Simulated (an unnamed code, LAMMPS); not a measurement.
# Convergence of a linear-scaling basis for amorphous SiO1.9 (78 atoms), part 2 of 4

Wanted: errors and times of a linear-scaling basis for amorphous SiO1.9 (78 atoms). A setting counts as converged where the r.m.s. difference of forces stays under 1 % of the r.m.s. force.

unnamed code; Kohn-Sham DFT, PBE, PAW (set soft_2), plane waves.

The cell: 27 Si and 51 O. The quench rate of 20 K/ps is orders of magnitude faster than experiment. The starting topology of bonds comes from the classical model. Sampling is at Γ alone, for a cell whose shortest periodic width is 11 Å.

So far. Step 3 (Plane-wave single point): The r.m.s. force component of 1.9 eV/Å and the pressure of 0.81 GPa set the scale for the differences below.

### Step 4. Plane waves at 750 eV (750 eV)

The grid of the support functions holds more waves than the default cutoff, so they are judged against a harder plane-wave run.

Input file input.yaml:

```yaml
crystal:
  lattice:
    - [10.5018, 0.0, 0.0]
    - [0.0, 10.5018, 0.0]
    - [0.0, 0.0, 10.5018]
  atoms:
    [... the 78 atom lines of step 3 ...]
kpoints:
  mp_grid: { grid: [1, 1, 1] }
hamiltonian:
  xc: pbe
scf:
  occupations: { method: gaussian, width: 0.05 }
output:
  forces: true
  eigenvalues: true
basis:
  ecutwfc: "750 eV"
```

Started as:

```console
> dft run input.yaml --threads 4 --pin off --max-ram 8192MiB --backend cpu --events-out ev --progress --plain --runs-dir out
```

The program printed:

```text
[...]
Crystal: 78 atoms, lattice volume = 1158.220 Å³
Basis set: ecut = 750 eV, 54171 PW (Γ), exchange–correlation on 192×192×192 points (8 copies of the dense FFT grid, shifted against one another)
Bands: 285, of which v1, the nominal top of the filled ones, is band 207 counted from 1 (206 counted from 0)
Symmetry: 1 space group operations
[...]
k-points: 1
[...]
SCF iter   1: F=—  HF=-46149.571965 eV  |F-HF|=—  |Δ(HF+E_count)|=         —  Δρ=1.47e-2  dr2=9.04e0  ethr=1.77e-3  ⟨swp⟩=6.0  Hψ=1371  notcnv=0  defer=39
[...]
SCF iter   3: F=—  HF=-46148.757815 eV  |F-HF|=—  |Δ(HF+E_count)|=   9.30e-1  Δρ=6.95e-3  dr2=1.55e0  ethr=1.42e-3  ⟨swp⟩=3.0  Hψ=297  notcnv=0  defer=31
automatic band count: iteration 3 solves 248 bands in place of 285: the levels show a gap, and the empty bands left out lie too high to hold charge; the band table lists the bands solved (type scf.n_extra_bands for more)
SCF iter   4: F=—  HF=-46148.666744 eV  |F-HF|=—  |Δ(HF+E_count)|=   9.11e-2  Δρ=4.25e-3  dr2=7.74e-1  ethr=3.74e-4  ⟨swp⟩=3.0  Hψ=230  notcnv=0  defer=23
[...]
SCF iter   6: F=—  HF=-46148.695253 eV  |F-HF|=—  |Δ(HF+E_count)|=   6.65e-2  Δρ=5.48e-3  dr2=1.18e0  ethr=1.87e-4  ⟨swp⟩=3.0  Hψ=229  notcnv=0  defer=23
[...]
SCF iter  17: F=—  HF=-46148.591461 eV  |F-HF|=—  |Δ(HF+E_count)|=   2.99e-7  Δρ=2.53e-6  dr2=2.26e-7  ethr=8.40e-11  ⟨swp⟩=3.0  Hψ=318  notcnv=0  defer=23
SCF iter  18: F=-46148.591461 eV  HF=-46148.591461 eV  |F-HF|=3.55e-9  |Δ(HF+E_count)|=   6.57e-8  Δρ=7.91e-7  dr2=1.68e-8  ethr=2.42e-11  ⟨swp⟩=16.0  Hψ=973  notcnv=0
SCF 1 converged in 18 iterations: F = -46148.591461 eV  dr2 = 1.68e-8
[...]
SCF converged after 18 iterations
Free energy (F): -46148.591461 eV
[...]
Internal energy: -46148.559724 eV  (E = F + TS)
E sigma→0 (E₀):  -46148.575593 eV
Entropy (-TS):   -0.031737 eV (-0.407 meV/atom)
Fermi energy:    5.840066 eV
[...]
Σ components = -46148.591461   (vs F -46148.591461, Δ=0.00e0)
--- Forces (eV/Å), atoms counted from 1 ---
  atom   1  Si    -0.12890375    -1.03469896    -1.33805117
  atom   2  Si    -0.38516914    -2.25273476     2.20205405
  atom   3  Si     0.53408677     0.68490999     4.59004658
  atom   4  Si     0.95249901    -0.00748662    -2.09203571
[...]
atom  78  O     -0.94023170    -3.83879690     1.14977599
  max |Σ_I F_I| component: 1.78e-5 eV/Å
--- Band table (eV) ---
[...]
```

Run time: 13 s. Hardware: 4 threads of AMD EPYC 9R14 (Zen 4), shared host; peak memory 2.5 GiB.

Forces differ from the reference by 0.65 meV/Å r.m.s., 0.035 % of their size, well within a tolerance of 1 %; the energy by -4.0 meV/atom.

### Step 5. Support functions medium

The cell is solved in localised support functions. Besides, the program derives a nominal cutoff of 464 eV for this run, against the reference's 750.

This step: Kohn-Sham DFT, PBE, PAW (set soft_2), localised support functions (medium) (unnamed code).

input.yaml, the sections that differ from step 4:

```yaml
scf:
  occupations: { method: gaussian, width: 0.05 }
  eigensolver: { kind: { support_functions: { accuracy: medium } } }
  max_iter: 150
# crystal, kpoints, hamiltonian, output: as in step 4
# basis: removed
```

The program printed:

```text
Warning: scf.eigensolver.kind.support_functions: disabling space-group detection — the functions' gradient is summed over unrotated k-points, so no spatial operation reduces the k-mesh or symmetrises the density; time reversal is kept, so that k and −k are solved as one point where they differ and the mesh holds both, and exact exchange and, on two spinor components, a DFT+U term hold to it where the run has them: [...]
Warning: basis.ecutwfc = 464 eV, auto-derived: no grid that the accuracy of the support functions lays serves the files at the lower one that their records recommend; a deck with other species or settings can derive another value
settings of this run that can trade accuracy for cost: scf.eigensolver.kind.support_functions [...]
[...]
Crystal: 78 atoms, lattice volume = 1158.220 Å³
Basis set: ecut = 464 eV, 26193 PW (Γ), exchange–correlation on 150×150×150 points (8 copies of the dense FFT grid, shifted against one another)
Bands: 249, of which v1, the nominal top of the filled ones, is band 207 counted from 1 (206 counted from 0)
Symmetry: 1 space group operations
k-points: 1
[...]
SCF iter   1: F=—  HF=-46139.654572 eV  |F-HF|=—  |Δ(HF+E_count)|=         —  Δρ=1.12e-1  dr2=1.57e2  ethr=1.00e-1
[...]
SCF iter  14: F=—  HF=-46148.646730 eV  |F-HF|=—  |Δ(HF+E_count)|=   7.84e-4  Δρ=1.20e-5  dr2=3.38e-6  ethr=2.24e-9  κ⁻¹=5.9e-5(r=7)
SCF iter  15: F=-46148.646733 eV  HF=-46148.646733 eV  |F-HF|=2.08e-7  |Δ(HF+E_count)|=   2.15e-6  Δρ=5.40e-6  dr2=6.00e-7  ethr=8.18e-10
SCF 1 converged in 15 iterations: F = -46148.657991 eV  dr2 = 6.00e-7
[...]
SCF converged after 15 iterations
Stability not checked: this state was not tested for a lower state beside it, because the mixer in use, unlike msr1, does not test its closes by its own steps (another_mixer; see scf.mixing.algorithm and scf.lower_state_search)
Free energy (F): -46148.657991 eV
[...]
Internal energy: -46148.626304 eV  (E = F + TS)
E sigma→0 (E₀):  -46148.642147 eV
Entropy (-TS):   -0.031687 eV (-0.406 meV/atom)
Fermi energy:    5.840062 eV
[...]
Σ components = -46148.657991   (vs F -46148.657991, Δ=0.00e0)
--- Forces (eV/Å), atoms counted from 1 ---
  atom   1  Si    -0.12915620    -1.03490097    -1.33834905
  atom   2  Si    -0.38526144    -2.25260835     2.20219694
  atom   3  Si     0.53385414     0.68499510     4.59061392
  atom   4  Si     0.95266708    -0.00820593    -2.09203748
[...]
atom  78  O     -0.94054018    -3.83859520     1.15025241
  max |Σ_I F_I| component: 2.13e-3 eV/Å
--- Band table (eV) ---
[...]
```

Wall time 68 s (4 threads); peak memory 3.1 GiB; 4.4 min of CPU time.

The program notes that the band table was not solved further than the SCF left it and it switched symmetry off.

Keys that differ from the reference: basis.ecutwfc removed, support_functions.accuracy = "medium" and scf.max_iter = 150.

Forces differ from the reference by 0.30 meV/Å r.m.s., 0.016 % of their size, well within a tolerance of 1 %; the energy by -0.85 meV/atom. It took 5.1 times the reference's time (shared host, so rough).

### Step 6. Support functions low

The cell is solved in localised support functions. Besides, the program derives a nominal cutoff of 420 eV for this run, against the reference's 750.

This step: Kohn-Sham DFT, PBE, PAW (set soft_2), localised support functions (low) (unnamed code).

input.yaml, the sections that differ from step 5:

```yaml
scf:
  occupations: { method: gaussian, width: 0.05 }
  eigensolver: { kind: { support_functions: { accuracy: low } } }
  max_iter: 150
# crystal, kpoints, hamiltonian, output: as in step 5
```

The program printed:

```text
[...]
Crystal: 78 atoms, lattice volume = 1158.220 Å³
Basis set: ecut = 420 eV, 22647 PW (Γ), exchange–correlation on 150×150×150 points (8 copies of the dense FFT grid, shifted against one another)
Bands: 249, of which v1, the nominal top of the filled ones, is band 207 counted from 1 (206 counted from 0)
Symmetry: 1 space group operations
k-points: 1
[...]
SCF iter   1: F=—  HF=-46139.655970 eV  |F-HF|=—  |Δ(HF+E_count)|=         —  Δρ=1.13e-1  dr2=1.57e2  ethr=1.00e-1
[...]
SCF iter  12: F=—  HF=-46148.643963 eV  |F-HF|=—  |Δ(HF+E_count)|=   1.42e-3  Δρ=3.97e-5  dr2=3.66e-5  ethr=3.48e-8  κ⁻¹=2.7e-5(r=7)
SCF iter  13: F=-46148.644994 eV  HF=-46148.644984 eV  |F-HF|=1.02e-5  |Δ(HF+E_count)|=   1.02e-3  Δρ=2.33e-5  dr2=9.69e-6  ethr=8.85e-9
SCF 1 converged in 13 iterations: F = -46148.657526 eV  dr2 = 9.69e-6
[...]
SCF converged after 13 iterations
[...]
Free energy (F): -46148.657526 eV
[...]
Internal energy: -46148.625869 eV  (E = F + TS)
E sigma→0 (E₀):  -46148.641698 eV
Entropy (-TS):   -0.031658 eV (-0.406 meV/atom)
Fermi energy:    5.840126 eV
[...]
Σ components = -46148.657526   (vs F -46148.657526, Δ=0.00e0)
--- Forces (eV/Å), atoms counted from 1 ---
  atom   1  Si    -0.12891242    -1.03512623    -1.33856352
  atom   2  Si    -0.38563105    -2.25274876     2.20210496
  atom   3  Si     0.53383405     0.68485213     4.59094109
  atom   4  Si     0.95231175    -0.00938899    -2.09214315
[...]
atom  78  O     -0.94046822    -3.83892406     1.15021958
  max |Σ_I F_I| component: 3.15e-3 eV/Å
--- Band table (eV) ---
[...]
```

It took 63 s on 4 threads; peak memory 3.1 GiB; 4.1 min of CPU time.

Keys that differ from the reference: basis.ecutwfc removed, support_functions.accuracy = "low" and scf.max_iter = 150.

Forces differ from the reference by 0.39 meV/Å r.m.s., 0.021 % of their size, well within a tolerance of 1 %; the energy by -0.85 meV/atom. It took 4.7 times the reference's time (shared host, so rough).

### Step 7. Support functions high

The cell is solved in localised support functions.

This step: Kohn-Sham DFT, PBE, PAW (set soft_2), localised support functions (high) (unnamed code).

input.yaml, the sections that differ from step 6:

```yaml
scf:
  occupations: { method: gaussian, width: 0.05 }
  eigensolver: { kind: { support_functions: { accuracy: high } } }
  max_iter: 150
# crystal, kpoints, hamiltonian, output: as in step 6
```

The program printed:

```text
Warning: scf.eigensolver.kind.support_functions: disabling space-group detection — the functions' gradient is summed over unrotated k-points, so no spatial operation reduces the k-mesh or symmetrises the density; time reversal is kept, so that k and −k are solved as one point where they differ and the mesh holds both, and exact exchange and, on two spinor components, a DFT+U term hold to it where the run has them: [...]
Warning: basis.ecutwfc = 631 eV, auto-derived: no grid that the accuracy of the support functions lays serves the files at the lower one that their records recommend; a deck with other species or settings can derive another value
settings of this run that can trade accuracy for cost: scf.eigensolver.kind.support_functions [...]
Engine: dft, x86_64-unknown-linux-gnu
Pseudopotentials: kind: paw
Pseudopotential: Si, paw, valence charge 4, recommended cutoff 420 eV (normal), Si.paw
Pseudopotential: O, paw, valence charge 6, recommended cutoff 420 eV (normal), O.paw
[... 5 lines on functional and potentials left out ...]
Error: memory limit exceeded: the `scf loop` phase needs 9.31 GiB against the run's memory maximum of 8.00 GiB; largest carriers: support functions 7.62 GiB, density mixer 0.55 GiB, unmodelled-tail allowance 0.36 GiB, ion tables 0.29 GiB, support function tables 0.15 GiB; [...]
with nothing else changed it takes a maximum of at least 9.31 GiB, with nothing to spare, and 10.24 GiB leaves up to a tenth: --max-ram 10.24GiB where that set the maximum, else more of the term that did, and with no share typed, where 10.24 GiB is over 0.88 of the host's memory or its container's limit, [...]
```

Wall time 3.2 s (4 threads); peak memory 0.53 GiB; 9.8 s of CPU time.

The program refused the input before any cycle.

The program's message: “Error: memory limit exceeded: the `scf loop` phase needs 9.31 GiB against the run's memory maximum of 8.00 GiB; largest carriers: support functions 7.62 GiB, density mixer 0.55 GiB, unmodelled-tail al …”

The refusal is over memory: the job needs 9.31 GiB where 8.00 GiB were allowed.

### Step 8. Support functions high

After the refusal for memory the run is tried again with basis.xc_grid typed, in the hope of saving memory. Against the reference, the basis becomes support functions and the exchange-correlation grid changes.

Changes to input.yaml since step 7:

```diff
@@ -18 +18,3 @@
   eigenvalues: true
+basis:
+  xc_grid: 1
```

The program printed:

```text
Warning: scf.eigensolver.kind.support_functions: disabling space-group detection — the functions' gradient is summed over unrotated k-points, so no spatial operation reduces the k-mesh or symmetrises the density; time reversal is kept, so that k and −k are solved as one point where they differ and the mesh holds both, and exact exchange and, on two spinor components, a DFT+U term hold to it where the run has them: [...]
Warning: basis.ecutwfc = 631 eV, auto-derived: no grid that the accuracy of the support functions lays serves the files at the lower one that their records recommend; a deck with other species or settings can derive another value
Warning: support functions under the default level of basis.xc_grid: at basis.xc_grid: 1 exchange and correlation are summed on fewer points, where forces can miss the bounds of the functions' level; take no difference of energies between a run at 1 and one at another level, and run at basis.xc_grid: [...]
settings of this run that can trade accuracy for cost: scf.eigensolver.kind.support_functions [...]
Engine: dft, x86_64-unknown-linux-gnu
Pseudopotentials: kind: paw
Pseudopotential: Si, paw, valence charge 4, recommended cutoff 420 eV (normal), Si.paw
Pseudopotential: O, paw, valence charge 6, recommended cutoff 420 eV (normal), O.paw
Functional definition: PBE
  parameter kappa = 0.804
  parameter beta = 0.066725
  exchange = pbe_x(kappa = kappa, mu = beta*pi^2/3)
  correlation = pbe_c(beta = beta)
Error: memory limit exceeded: the `scf loop` phase needs 9.27 GiB against the run's memory maximum of 8.00 GiB; largest carriers: support functions 7.62 GiB, density mixer 0.55 GiB, unmodelled-tail allowance 0.36 GiB, iteration grids 0.32 GiB, support function tables 0.15 GiB; [...]
with nothing else changed it takes a maximum of at least 9.28 GiB, with nothing to spare, and 10.20 GiB leaves up to a tenth: --max-ram 10.20GiB where that set the maximum, else more of the term that did, and with no share typed, where 10.20 GiB is over 0.88 of the host's memory or its container's limit, [...]
```

Run time: 3.1 s. Hardware: 4 threads; peak memory 0.52 GiB; 9.5 s of CPU time.

The input was rejected at the start.

The program's message: “Error: memory limit exceeded: the `scf loop` phase needs 9.27 GiB against the run's memory maximum of 8.00 GiB; largest carriers: support functions 7.62 GiB, density mixer 0.55 GiB, unmodelled-tail al …”

The refusal is over memory: the job needs 9.27 GiB where 8.00 GiB were allowed.

### Step 9. Support functions medium, spacing 0.33 Å

The grid spacing sets how fine a wave the support functions can hold. Besides, the program derives a nominal cutoff of 464 eV for this run, against the reference's 750.

This step: Kohn-Sham DFT, PBE, PAW (set soft_2), localised support functions (medium) (unnamed code).

input.yaml, the sections that differ from step 8:

```yaml
scf:
  occupations: { method: gaussian, width: 0.05 }
  eigensolver: { kind: { support_functions: { accuracy: medium, spacing: 0.33 } } }
  max_iter: 150
# crystal, kpoints, hamiltonian, output: as in step 8
# basis: removed
```

The program printed:

```text
[...]
Crystal: 78 atoms, lattice volume = 1158.220 Å³
Basis set: ecut = 464 eV, 26193 PW (Γ), exchange–correlation on 150×150×150 points (8 copies of the dense FFT grid, shifted against one another)
Bands: 249, of which v1, the nominal top of the filled ones, is band 207 counted from 1 (206 counted from 0)
Symmetry: 1 space group operations
k-points: 1
[...]
SCF iter   1: F=—  HF=-46137.715002 eV  |F-HF|=—  |Δ(HF+E_count)|=         —  Δρ=1.12e-1  dr2=1.55e2  ethr=1.00e-1
[...]
SCF iter  16: F=-46148.688396 eV  HF=-46148.688396 eV  |F-HF|=2.01e-8  |Δ(HF+E_count)|=   3.51e-7  Δρ=3.53e-6  dr2=3.03e-7  ethr=8.48e-10
SCF 1 converged in 16 iterations: F = -46148.699945 eV  dr2 = 3.03e-7
[...]
SCF converged after 16 iterations
[...]
Free energy (F): -46148.699945 eV
[...]
Internal energy: -46148.668081 eV  (E = F + TS)
E sigma→0 (E₀):  -46148.684013 eV
Entropy (-TS):   -0.031863 eV (-0.409 meV/atom)
Fermi energy:    5.837085 eV
[...]
--- Forces (eV/Å), atoms counted from 1 ---
  atom   1  Si    -0.12515337    -1.04799730    -1.33750216
  atom   2  Si    -0.41439906    -2.23212622     2.21008382
  atom   3  Si     0.52760176     0.68079968     4.58900093
  atom   4  Si     0.95385740    -0.01191511    -2.09414843
  atom   5  Si     2.05426231     2.24623820     4.66490195
  atom   6  Si     2.55864506     1.53343521    -1.58242345
  atom   7  Si    -0.52238521     0.50699182    -2.26424668
  atom   8  Si     1.38310262    -2.46849839     2.40534784
  atom   9  Si     0.28389939     0.10635249    -2.46130538
  atom  10  Si     2.51890365    -1.29240897    -3.58435284
  atom  11  Si    -2.43375744    -3.85683185     1.30562360
  atom  12  Si     0.20346736    -0.34589596    -2.60678881
  atom  13  Si    -0.39971587     0.80971708    -1.25475986
  atom  14  Si    -2.32907307     1.38703461    -0.96344119
[...]
atom  77  O     -1.29842820     0.55948185     0.18350590
  atom  78  O     -1.03158133    -3.85007348     1.08833984
  max |Σ_I F_I| component: 3.04e-1 eV/Å
--- Band table (eV) ---
[...]
```

The job ended after 34 s (4 threads; peak memory 1.7 GiB; 2.1 min of CPU time).

The program notes that the forces don't sum to zero within tolerance and the grid leaves an egg-box force.

Forces differ from the reference by 40 meV/Å r.m.s., 2.1 % of their size, over a tolerance of 1 %; the energy by -1.4 meV/atom. It took 2.5 times the reference's time (shared host, so rough). The setting is coarser than the default on purpose.

### Step 10. Support functions medium, spacing 0.275 Å

The grid spacing sets how fine a wave the support functions can hold. Besides, the program derives a nominal cutoff of 464 eV for this run, against the reference's 750.

input.yaml, the sections that differ from step 9:

```yaml
scf:
  occupations: { method: gaussian, width: 0.05 }
  eigensolver: { kind: { support_functions: { accuracy: medium, spacing: 0.275 } } }
  max_iter: 150
# crystal, kpoints, hamiltonian, output: as in step 9
```

The program printed:

```text
[...]
Crystal: 78 atoms, lattice volume = 1158.220 Å³
Basis set: ecut = 464 eV, 26193 PW (Γ), exchange–correlation on 150×150×150 points (8 copies of the dense FFT grid, shifted against one another)
Bands: 249, of which v1, the nominal top of the filled ones, is band 207 counted from 1 (206 counted from 0)
Symmetry: 1 space group operations
k-points: 1
[...]
SCF iter   1: F=—  HF=-46139.380436 eV  |F-HF|=—  |Δ(HF+E_count)|=         —  Δρ=1.12e-1  dr2=1.56e2  ethr=1.00e-1
[...]
SCF iter  15: F=-46148.766901 eV  HF=-46148.766901 eV  |F-HF|=1.73e-7  |Δ(HF+E_count)|=   2.46e-6  Δρ=5.33e-6  dr2=6.34e-7  ethr=9.35e-10
SCF 1 converged in 15 iterations: F = -46148.778368 eV  dr2 = 6.34e-7
[...]
SCF converged after 15 iterations
[...]
Free energy (F): -46148.778368 eV
[...]
Internal energy: -46148.746659 eV  (E = F + TS)
E sigma→0 (E₀):  -46148.762514 eV
Entropy (-TS):   -0.031708 eV (-0.407 meV/atom)
Fermi energy:    5.840180 eV
[...]
--- Forces (eV/Å), atoms counted from 1 ---
  atom   1  Si    -0.12658909    -1.03939479    -1.33746137
  atom   2  Si    -0.38517004    -2.25316382     2.20391218
  atom   3  Si     0.53238207     0.68447755     4.59431289
  atom   4  Si     0.95322736    -0.00899923    -2.09426318
  atom   5  Si     2.05438473     2.25270786     4.67076495
  atom   6  Si     2.56122548     1.52733682    -1.54634223
  atom   7  Si    -0.51811739     0.52477270    -2.29541531
  atom   8  Si     1.39228607    -2.46289317     2.40195634
  atom   9  Si     0.27942777     0.10810482    -2.49896414
  atom  10  Si     2.52328135    -1.29075415    -3.57653466
  atom  11  Si    -2.43984581    -3.86353644     1.30739918
  atom  12  Si     0.21288670    -0.33336547    -2.60134782
  atom  13  Si    -0.39972688     0.80623233    -1.25077060
  atom  14  Si    -2.33346198     1.39546926    -0.95571430
[...]
atom  77  O     -1.24727867     0.59556330     0.15100545
  atom  78  O     -0.94032367    -3.84101662     1.15055584
  max |Σ_I F_I| component: 4.16e-3 eV/Å
--- Band table (eV) ---
[...]
```

It took 48 s on 4 threads; peak memory 2.3 GiB.

Forces differ from the reference by 2.0 meV/Å r.m.s., 0.11 % of their size, well within a tolerance of 1 %; the energy by -2.4 meV/atom. It took 3.6 times the reference's time (shared host, so rough). The setting is coarser than the default on purpose.

(Part 2 of 4 ends here.)

[Long decimals in the printed logs are rounded to 6 places.]

[Logs are printed without paths, hosts, clocks, repeated set-up lines and the standing remarks that a program may print on its own settings, such as how far it seeks lower states.]

[Hosts, paths, dates, database ids (printed as entryN), source tags and the programs' standing remarks are cut or masked in the printed files.]
